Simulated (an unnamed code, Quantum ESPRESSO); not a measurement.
# Screening and band shifts of 1T-IrS2, 1 layer, part 4 of 6

Aim: how 1T-IrS2, 1 layer screens a field along its normal, and what the field does to its bands.

Quantum ESPRESSO 7.5; plane-wave DFT, PBE, GBRV ultrasoft pseudopotentials; geometry and cross-check by the unnamed code with PAW datasets.

So far. Step 6 (Self-consistent run: field 0.1 V/Å): The dipole goes from 0.0000 to 0.0271 e Å, 0.2711 e Å per V/Å. Step 7 (Electrostatic potential): The slope in the vacuum is 0.100 eV/Å for an applied 0.10 V/Å, as it should be.

### Step 8. Self-consistent run: field 0.2 V/Å

Input file f2.in:

```
&control
  prefix = 'f2'
  outdir = './out'
  pseudo_dir = './pseudo'
  calculation = 'scf'
  tprnfor = .true.
  tefield = .true.
  dipfield = .true.
/
&system
  ibrav = 0
  nat = 3
  ntyp = 2
  ecutwfc = 40
  ecutrho = 200
  occupations = 'smearing'
  smearing = 'fd'
  degauss = 0.004
  edir = 3
  emaxpos = 0.97
  eopreg = 0.04
  eamp = 0.00388938
/
&electrons
  conv_thr = 1e-09
  mixing_beta = 0.4
  electron_maxstep = 120
  mixing_mode = 'plain'
  startingpot = 'file'
/
ATOMIC_SPECIES
  S   32.0600  s_pbe_v1.4.uspp.F.UPF
  Ir  192.2170  ir_pbe_v1.2.uspp.F.UPF
CELL_PARAMETERS angstrom
  3.56180968393974 0.00000000000000 0.00000000000000
  -1.78090484196987 3.08461766973724 0.00000000000000
  0.00000000000000 0.00000000000000 19.62775523620000
ATOMIC_POSITIONS crystal
  S   0.666666666667 0.333333333333 0.439148526026
  Ir  -0.000000000000 -0.000000000000 0.499999993362
  S   0.333333333333 0.666666666667 0.560851480611
K_POINTS automatic
  12 12 1 0 0 0
```

The run is started by

```
$ cp -r out/f0.save out/f2.save
$ OMP_NUM_THREADS=1 mpirun -n 4 pw.x -nk 4 -in f2.in > f2.out
```

What it wrote:

```text
[banner, memory and clock lines left out]
Program PWSCF v.7.5 starts
[...]
number of electrons       =        27.00
     number of Kohn-Sham states=           18
     kinetic-energy cutoff     =      40.0000  Ry
     charge density cutoff     =     200.0000  Ry
[...]
number of k points=    74  Fermi-Dirac smearing, width (Ry)=  0.0040
[...]
Dense  grid:    69443 G-vectors     FFT dimensions: (  32,  32, 180)
[...]
The initial density is read from file :
[...]
negative rho (up, down):  3.118E-01 0.000E+00
[...]
Starting wfcs are   20 randomized atomic wfcs
[...]
negative rho (up, down):  3.120E-01 0.000E+00
[...]
estimated scf accuracy    <       0.03480078 Ry
[...]
negative rho (up, down):  3.121E-01 0.000E+00
[...]
estimated scf accuracy    <       0.38249863 Ry
[...]
negative rho (up, down):  3.119E-01 0.000E+00
[...]
estimated scf accuracy    <       0.00087755 Ry
[...]
negative rho (up, down):  3.118E-01 0.000E+00
[...]
estimated scf accuracy    <       0.00005104 Ry
[...]
negative rho (up, down):  3.118E-01 0.000E+00
[...]
estimated scf accuracy    <       0.00000292 Ry
[...]
negative rho (up, down):  3.118E-01 0.000E+00
[...]
estimated scf accuracy    <       0.00000159 Ry
[...]
negative rho (up, down):  3.118E-01 0.000E+00
[...]
estimated scf accuracy    <       0.00000004 Ry
[...]
negative rho (up, down):  3.118E-01 0.000E+00
[...]
estimated scf accuracy    <          2.4E-09 Ry
[...]
negative rho (up, down):  3.118E-01 0.000E+00
[...]
estimated scf accuracy    <          1.8E-09 Ry
[...]
negative rho (up, down):  3.118E-01 0.000E+00
[...]
Computed dipole along edir(3) :
        Dipole                0.1026 Ry au,          0.2609 Debye
        Dipole field          0.0009 Ry au,
        E field amplitude [Ha a.u.]:  3.8894E-03
        Potential amp.        0.2139 Ry
        Total length         35.6074 bohr
[...]
the Fermi energy is    -1.7375 ev
!    total energy              =    -230.02689514 Ry
     estimated scf accuracy    <          5.8E-11 Ry
     smearing contrib. (-TS)   =      -0.00232942 Ry
     internal energy E=F+TS    =    -230.02456572 Ry
[...]
one-electron contribution =   -1041.80298258 Ry
     hartree contribution      =     523.46797190 Ry
     xc contribution           =     -67.22856842 Ry
     ewald contribution        =     355.53972086 Ry
     electric field correction =      -0.00070747 Ry
     convergence has been achieved in  10 iterations
     negative rho (up, down):  3.118E-01 0.000E+00
[...]
Total force =     0.003888     Total SCF correction =     0.000013
[...]
```

This step gave:

```
free energy             : -3129.6753 eV
energy at zero smearing : -3129.6595 eV
Fermi energy            : -1.738 eV
dipole along the normal : 0.05432 e·Å
```

The dipole goes from 0.0000 to 0.0543 e Å, 0.2715 e Å per V/Å.

### Step 9. Potential by pp.x

Input file f2.pot.in:

```
&inputpp
  prefix = 'f2'
  outdir = './out'
  filplot = 'f2.pot.dat'
  plot_num = 11
/
```

The run is started by

```
$ OMP_NUM_THREADS=1 mpirun -n 4 pp.x -in f2.pot.in > f2.pot.out
```

Read from the output:

| Property | Result |
| --- | --- |
| slope of the potential above | 0.2000 eV/Å |
| upper vacuum line continued to the top atoms, over the Fermi level | 5.636 eV |
| slope of the potential below | 0.2000 eV/Å |
| lower vacuum line continued to the bottom atoms, over the Fermi level | 6.053 eV |

The slope in the vacuum is 0.200 eV/Å for an applied 0.20 V/Å, as it should be.

### Step 10. Bands along a path: field 0.2 V/Å

Input file f2.bands.in:

```
&control
  prefix = 'f2.bands'
  outdir = './out'
  pseudo_dir = './pseudo'
  calculation = 'bands'
  tefield = .true.
  dipfield = .true.
/
&system
  ibrav = 0
  nat = 3
  ntyp = 2
  ecutwfc = 40
  ecutrho = 200
  occupations = 'smearing'
  smearing = 'fd'
  degauss = 0.004
  edir = 3
  emaxpos = 0.97
  eopreg = 0.04
  eamp = 0.00388938
  nbnd = 19
/
&electrons
  conv_thr = 1e-07
  mixing_beta = 0.4
  electron_maxstep = 120
  mixing_mode = 'local-TF'
/
ATOMIC_SPECIES
  S   32.0600  s_pbe_v1.4.uspp.F.UPF
  Ir  192.2170  ir_pbe_v1.2.uspp.F.UPF
CELL_PARAMETERS angstrom
  3.56180968393974 0.00000000000000 0.00000000000000
  -1.78090484196987 3.08461766973724 0.00000000000000
  0.00000000000000 0.00000000000000 19.62775523620000
ATOMIC_POSITIONS crystal
  S   0.666666666667 0.333333333333 0.439148526026
  Ir  -0.000000000000 -0.000000000000 0.499999993362
  S   0.333333333333 0.666666666667 0.560851480611
K_POINTS crystal_b
4
  0.0000000000 0.0000000000 0.0000000000 14
  0.5000000000 0.0000000000 0.0000000000 14
  0.3333333333 0.3333333333 0.0000000000 14
  0.0000000000 0.0000000000 0.0000000000 1
```

The run is started by

```
$ cp -r out/f2.save out/f2.bands.save
$ cp out/f2.xml out/f2.bands.xml
$ OMP_NUM_THREADS=1 mpirun -n 4 pw.x -nk 4 -in f2.bands.in > f2.bands.out
```

What it wrote:

```text
[banner, memory and clock lines left out]
Program PWSCF v.7.5 starts
[citation notice left out]

[...]
bravais-lattice index     =            0
     lattice parameter (alat)  =       6.7308  a.u.
     unit-cell volume          =    1455.2556 (a.u.)^3
     number of atoms/cell      =            3
     number of atomic types    =            2
     number of electrons       =        27.00
     number of Kohn-Sham states=           19
     kinetic-energy cutoff     =      40.0000  Ry
     charge density cutoff     =     200.0000  Ry
     Exchange-correlation= SLA  PW   PBE  PBE
                           (   1   4   3   4   0   0   0)

[...]
PseudoPot. # 1 for S  read from file:
     ./pseudo/s_pbe_v1.4.uspp.F.UPF
     Pseudo is Ultrasoft + core correction, Zval =  6.0
     Generated by new atomic code, or converted to UPF format
     Using radial grid of  907 points,  6 beta functions with:
                l(1) =   0
                l(2) =   0
                l(3) =   1
                l(4) =   1
                l(5) =   2
                l(6) =   2
     Q(r) pseudized with  8 coefficients,  rinner =    1.300   1.300   1.300
                                                       1.300   1.300

     PseudoPot. # 2 for Ir read from file:
     ./pseudo/ir_pbe_v1.2.uspp.F.UPF
     Pseudo is Ultrasoft + core correction, Zval = 15.0
     Generated by new atomic code, or converted to UPF format
     Using radial grid of  983 points,  7 beta functions with:
                l(1) =   0
                l(2) =   0
                l(3) =   1
                l(4) =   1
                l(5) =   1
                l(6) =   2
                l(7) =   2
     Q(r) pseudized with  8 coefficients,  rinner =    1.400   1.400   1.400
                                                       1.400   1.400

     atomic species   valence    mass     pseudopotential
     S                 6.00    32.06000     S ( 1.00)
     Ir               15.00   192.21700     Ir( 1.00)

     No symmetry found

[...]
number of k points=    43  Fermi-Dirac smearing, width (Ry)=  0.0040
[...]
Dense  grid:    69443 G-vectors     FFT dimensions: (  32,  32, 180)

     Smooth grid:    49739 G-vectors     FFT dimensions: (  27,  27, 150)

     The potential is recalculated from file :
     ./out/f2.bands.save/charge-density

     negative rho (up, down):  3.118E-01 0.000E+00

     Adding external electric field

     Computed dipole along edir(3) :
        Dipole                0.1026 Ry au,          0.2609 Debye
        Dipole field          0.0009 Ry au,

        E field amplitude [Ha a.u.]:  3.8894E-03
        Potential amp.        0.2139 Ry
        Total length         35.6074 bohr

     Starting wfcs are   20 randomized atomic wfcs

     Band Structure Calculation
     Davidson diagonalization with overlap

     ethr =  3.70E-10,  avg # of iterations = 55.7

     End of band structure calculation

          k = 0.0000 0.0000 0.0000 (  6231 PWs)   bands (ev):

   -50.6372 -50.6372 -50.6371 -16.2010 -13.8404  -7.2973  -7.2973  -7.0498
    -3.9755  -3.9755  -2.7884  -2.3647  -2.3647  -2.0086   1.9483   1.9483
     2.9263   3.6494   3.7660

          k = 0.0357 0.0206 0.0000 (  6237 PWs)   bands (ev):

   -50.6377 -50.6374 -50.6370 -16.1845 -13.8453  -7.2987  -7.2861  -7.0348
    -4.0232  -4.0078  -2.7565  -2.5047  -2.3338  -1.8861   1.8444   1.9203
     2.9506   3.6811   3.8162

[...]
```

Band numbers count within the set of bands kept for display. The electronic bands at the labelled points (eV, zero at the Fermi level; # counts the bands kept):

| point | #6 | #7 | #8 | #9 | #10 | #11 | #12 | #13 |
| --- | --- | --- | --- | --- | --- | --- | --- | --- |
| Γ | -1.05 | -0.63 | -0.63 | -0.27 | 3.69 | 3.69 | 4.66 | 5.39 |
| halfway | -1.63 | -0.54 | -0.27 | 0.19 | 2.19 | 3.16 | 5.65 | 6.16 |
| M | -1.70 | -1.48 | -1.35 | -1.13 | 3.40 | 3.46 | 5.74 | 6.46 |
| halfway | -2.12 | -1.61 | -0.80 | -0.34 | 2.74 | 3.14 | 6.42 | 7.50 |
| K | -2.50 | -1.87 | -0.22 | -0.21 | 2.60 | 2.61 | 7.13 | 8.72 |
| halfway | -1.47 | -0.88 | -0.09 | 0.11 | 2.45 | 2.57 | 6.00 | 6.76 |
| Γ | -1.05 | -0.63 | -0.63 | -0.27 | 3.69 | 3.69 | 4.66 | 5.39 |

Upper empty bands that drop with the field can be states of the vacuum, held by the sawtooth; they depend on the cell's width.

### Step 11. SCF with pw.x: field -0.2 V/Å

f3.in, as its differences from the input of step 8:

```diff
@@ -1,3 +1,3 @@
 &control
-  prefix = 'f2'
+  prefix = 'f3'
   outdir = './out'
@@ -21,3 +21,3 @@
   eopreg = 0.04
-  eamp = 0.00388938
+  eamp = -0.00388938
 /
```

The run is started by

```
$ cp -r out/f0.save out/f3.save
$ OMP_NUM_THREADS=1 mpirun -n 4 pw.x -nk 4 -in f3.in > f3.out
```

What it wrote:

```text
[banner, memory and clock lines left out]
Program PWSCF v.7.5 starts
[...]
number of electrons       =        27.00
     number of Kohn-Sham states=           18
     kinetic-energy cutoff     =      40.0000  Ry
     charge density cutoff     =     200.0000  Ry
[...]
number of k points=    74  Fermi-Dirac smearing, width (Ry)=  0.0040
[...]
Dense  grid:    69443 G-vectors     FFT dimensions: (  32,  32, 180)
[...]
The initial density is read from file :
[...]
negative rho (up, down):  3.118E-01 0.000E+00
[...]
Starting wfcs are   20 randomized atomic wfcs
[...]
negative rho (up, down):  3.120E-01 0.000E+00
[...]
estimated scf accuracy    <       0.03488528 Ry
[...]
negative rho (up, down):  3.121E-01 0.000E+00
[...]
estimated scf accuracy    <       0.38328195 Ry
[...]
negative rho (up, down):  3.119E-01 0.000E+00
[...]
estimated scf accuracy    <       0.00088044 Ry
[...]
negative rho (up, down):  3.118E-01 0.000E+00
[...]
estimated scf accuracy    <       0.00005128 Ry
[...]
negative rho (up, down):  3.118E-01 0.000E+00
[...]
estimated scf accuracy    <       0.00000269 Ry
[...]
negative rho (up, down):  3.118E-01 0.000E+00
[...]
estimated scf accuracy    <       0.00000168 Ry
[...]
negative rho (up, down):  3.118E-01 0.000E+00
[...]
estimated scf accuracy    <       0.00000004 Ry
[...]
negative rho (up, down):  3.118E-01 0.000E+00
[...]
estimated scf accuracy    <          2.1E-09 Ry
[...]
negative rho (up, down):  3.118E-01 0.000E+00
[...]
estimated scf accuracy    <          1.7E-09 Ry
[...]
negative rho (up, down):  3.118E-01 0.000E+00
[...]
Computed dipole along edir(3) :
        Dipole               -0.1026 Ry au,         -0.2609 Debye
        Dipole field         -0.0009 Ry au,
        E field amplitude [Ha a.u.]: -3.8894E-03
        Potential amp.       -0.2139 Ry
        Total length         35.6074 bohr
[...]
the Fermi energy is    -1.7981 ev
!    total energy              =    -230.02689512 Ry
     estimated scf accuracy    <          5.1E-11 Ry
     smearing contrib. (-TS)   =      -0.00232942 Ry
     internal energy E=F+TS    =    -230.02456571 Ry
[...]
one-electron contribution =   -1041.80297967 Ry
     hartree contribution      =     523.46796904 Ry
     xc contribution           =     -67.22856845 Ry
     ewald contribution        =     355.53972086 Ry
     electric field correction =      -0.00070748 Ry
     convergence has been achieved in  10 iterations
     negative rho (up, down):  3.118E-01 0.000E+00
[...]
Total force =     0.003888     Total SCF correction =     0.000009
[...]
```

Numbers from this step:

| Property | Result |
| --- | --- |
| Fermi energy | -1.798 eV |
| dipole along the normal | -0.05432 e·Å |

The dipole goes from 0.0000 to -0.0543 e Å, 0.2717 e Å per V/Å.

### Step 12. Electrostatic potential

Input file f3.pot.in:

```
&inputpp
  prefix = 'f3'
  outdir = './out'
  filplot = 'f3.pot.dat'
  plot_num = 11
/
```

The run is started by

```
$ OMP_NUM_THREADS=1 mpirun -n 4 pp.x -in f3.pot.in > f3.pot.out
```

This step gave:

| Property | Result |
| --- | --- |
| slope of the potential above | -0.2000 eV/Å |
| upper vacuum line continued to the top atoms, over the Fermi level | 6.053 eV |
| slope of the potential below | -0.2000 eV/Å |
| lower vacuum line continued to the bottom atoms, over the Fermi level | 5.636 eV |

The slope in the vacuum is -0.200 eV/Å for an applied -0.20 V/Å, as it should be.

Each curve counts from the Fermi level of its own run.

The runs together. The potential energy by z:

```
z (Å)  potential at 0 V/Å (eV)  potential at 0.1 V/Å (eV)  potential at 0.2 V/Å (eV)  potential at -0.2 V/Å (eV)
    0                     5.84                       5.46                       5.09                        6.60
    1                     5.84                       5.18                       4.53                        7.16
    2                     5.84                       5.28                       4.73                        6.96
    3                     5.84                       5.38                       4.93                        6.76
    4                     5.84                       5.48                       5.13                        6.56
    5                     5.84                       5.58                       5.33                        6.36
    6                     5.83                       5.67                       5.51                        6.15
    7                     5.58                       5.51                       5.44                        5.71
    8                   -0.107                     -0.120                     -0.132                     -0.0830
    9                    -9.64                      -9.64                      -9.65                       -9.64
   10                    -14.0                      -14.0                      -14.0                       -14.0
   11                    -10.6                      -10.6                      -10.6                       -10.6
   12                     3.97                       3.99                       4.02                        3.92
   13                     5.76                       5.86                       5.96                        5.56
   14                     5.84                       6.03                       6.23                        5.45
   15                     5.84                       6.14                       6.43                        5.25
   16                     5.84                       6.24                       6.63                        5.05
   17                     5.84                       6.34                       6.83                        4.85
   18                     5.84                       6.44                       7.03                        4.65
   19                     5.84                       6.52                       7.19                        4.50
```

### Step 13. Band structure: field -0.2 V/Å

f3.bands.in, as its differences from the input of step 10:

```diff
@@ -1,3 +1,3 @@
 &control
-  prefix = 'f2.bands'
+  prefix = 'f3.bands'
   outdir = './out'
@@ -20,3 +20,3 @@
   eopreg = 0.04
-  eamp = 0.00388938
+  eamp = -0.00388938
   nbnd = 19
```

The run is started by

```
$ cp -r out/f3.save out/f3.bands.save
$ cp out/f3.xml out/f3.bands.xml
$ OMP_NUM_THREADS=1 mpirun -n 4 pw.x -nk 4 -in f3.bands.in > f3.bands.out
```

What it wrote:

```text
[banner, memory and clock lines left out]
Program PWSCF v.7.5 starts
[citation notice left out]

[...]
bravais-lattice index     =            0
     lattice parameter (alat)  =       6.7308  a.u.
     unit-cell volume          =    1455.2556 (a.u.)^3
     number of atoms/cell      =            3
     number of atomic types    =            2
     number of electrons       =        27.00
     number of Kohn-Sham states=           19
     kinetic-energy cutoff     =      40.0000  Ry
     charge density cutoff     =     200.0000  Ry
     Exchange-correlation= SLA  PW   PBE  PBE
                           (   1   4   3   4   0   0   0)

[...]
PseudoPot. # 1 for S  read from file:
     ./pseudo/s_pbe_v1.4.uspp.F.UPF
     Pseudo is Ultrasoft + core correction, Zval =  6.0
     Generated by new atomic code, or converted to UPF format
     Using radial grid of  907 points,  6 beta functions with:
                l(1) =   0
                l(2) =   0
                l(3) =   1
                l(4) =   1
                l(5) =   2
                l(6) =   2
     Q(r) pseudized with  8 coefficients,  rinner =    1.300   1.300   1.300
                                                       1.300   1.300

     PseudoPot. # 2 for Ir read from file:
     ./pseudo/ir_pbe_v1.2.uspp.F.UPF
     Pseudo is Ultrasoft + core correction, Zval = 15.0
     Generated by new atomic code, or converted to UPF format
     Using radial grid of  983 points,  7 beta functions with:
                l(1) =   0
                l(2) =   0
                l(3) =   1
                l(4) =   1
                l(5) =   1
                l(6) =   2
                l(7) =   2
     Q(r) pseudized with  8 coefficients,  rinner =    1.400   1.400   1.400
                                                       1.400   1.400

     atomic species   valence    mass     pseudopotential
     S                 6.00    32.06000     S ( 1.00)
     Ir               15.00   192.21700     Ir( 1.00)

     No symmetry found

[...]
number of k points=    43  Fermi-Dirac smearing, width (Ry)=  0.0040
[...]
Dense  grid:    69443 G-vectors     FFT dimensions: (  32,  32, 180)

     Smooth grid:    49739 G-vectors     FFT dimensions: (  27,  27, 150)

     The potential is recalculated from file :
     ./out/f3.bands.save/charge-density

     negative rho (up, down):  3.118E-01 0.000E+00

     Adding external electric field

     Computed dipole along edir(3) :
        Dipole               -0.1026 Ry au,         -0.2609 Debye
        Dipole field         -0.0009 Ry au,

        E field amplitude [Ha a.u.]: -3.8894E-03
        Potential amp.       -0.2139 Ry
        Total length         35.6074 bohr

     Starting wfcs are   20 randomized atomic wfcs

     Band Structure Calculation
     Davidson diagonalization with overlap

     ethr =  3.70E-10,  avg # of iterations = 56.5

     End of band structure calculation

          k = 0.0000 0.0000 0.0000 (  6231 PWs)   bands (ev):

   -50.6979 -50.6979 -50.6977 -16.2617 -13.9011  -7.3579  -7.3579  -7.1104
    -4.0361  -4.0361  -2.8491  -2.4253  -2.4253  -2.0692   1.8877   1.8877
     2.8949   3.6551   3.7468

          k = 0.0357 0.0206 0.0000 (  6237 PWs)   bands (ev):

   -50.6983 -50.6980 -50.6976 -16.2452 -13.9059  -7.3593  -7.3467  -7.0954
    -4.0838  -4.0684  -2.8171  -2.5653  -2.3944  -1.9467   1.7837   1.8597
     2.9198   3.6919   3.7962

[...]
```

Band numbers count within the set of bands kept for display. The electronic bands at the labelled points (eV, zero at the Fermi level; # counts the bands kept):

```
  point     #6     #7     #8     #9   #10   #11   #12   #13
      Γ  -1.05  -0.63  -0.63  -0.27  3.69  3.69  4.69  5.45
halfway  -1.63  -0.54  -0.27   0.19  2.19  3.16  5.67  6.20
      M  -1.70  -1.48  -1.35  -1.13  3.40  3.46  5.74  6.46
halfway  -2.12  -1.61  -0.80  -0.34  2.74  3.14  6.42  7.50
      K  -2.50  -1.87  -0.22  -0.21  2.60  2.61  7.13  8.72
halfway  -1.47  -0.88  -0.09   0.11  2.45  2.57  6.03  6.86
      Γ  -1.05  -0.63  -0.63  -0.27  3.69  3.69  4.69  5.45
```

Upper empty bands that drop with the field can be states of the vacuum, held by the sawtooth; they depend on the cell's width.

(Continued in part 5 of 6.)

[Logs are printed without paths, hosts, clocks, repeated set-up lines and the standing remarks that a program may print on its own settings, such as how far it seeks lower states.]

[Hosts, paths, dates, database ids (printed as entryN), source tags and the programs' standing remarks are cut or masked in the printed files.]

[Maps of the electrostatic potential energy from the unnamed code leave out the sawtooth potential of an applied field or a dipole correction, so their vacuum need not be flat; planar profiles and work functions include it.]
